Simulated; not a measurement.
```xyz
3
Lattice="3.263 0.000 0.000 -1.632 2.826 0.000 0.000 0.000 29.927" Properties=species:S:1:pos:R:3 subject="VSe2 monolayer (1T): the cell at rest" method="DFT PBEsol, scalar-relativistic, plane waves, PAW; PAW set soft_1" program="unnamed code" settings_of_one_run="cutoff 420 eV, 18×18×1 k-mesh, Gaussian occupations, smearing width 0.15 eV, collinear spin, PAW set soft 1, starting moments 0.43 0 0 μB" cost="3 runs, 45 s in all on 8 threads of Arm Neoverse V2, shared host (the runs of this entry)" notes="The run is spin-polarised, with a total moment of 0.38 μB a cell (absolute 0.48). Values taken over the cell’s volume include its vacuum. The program’s warnings: xc potential rough in thin density. The magnetic state is the one that the run reached from its starting moments; a lower one was not ruled out. The PAW files were made for PBE and serve the other functionals too. The starting cell was built on a prototype and not taken from a measurement." space_group_after_relaxation_within_0p01_a="P-3m1" lattice_constant_a="3.263 Å" lattice_constant_b="3.263 Å" area_per_atom="3.07 Å²"
V     0.000    0.000   10.000
Se    0.000    1.884   11.579
Se    1.632    0.942    8.421
```

[Logs are printed without paths, hosts, clocks, repeated set-up lines and the standing remarks that a program may print on its own settings, such as how far it seeks lower states.]

[Hosts, paths, dates, database ids (printed as entryN), source tags and the programs' standing remarks are cut or masked in the printed files.]
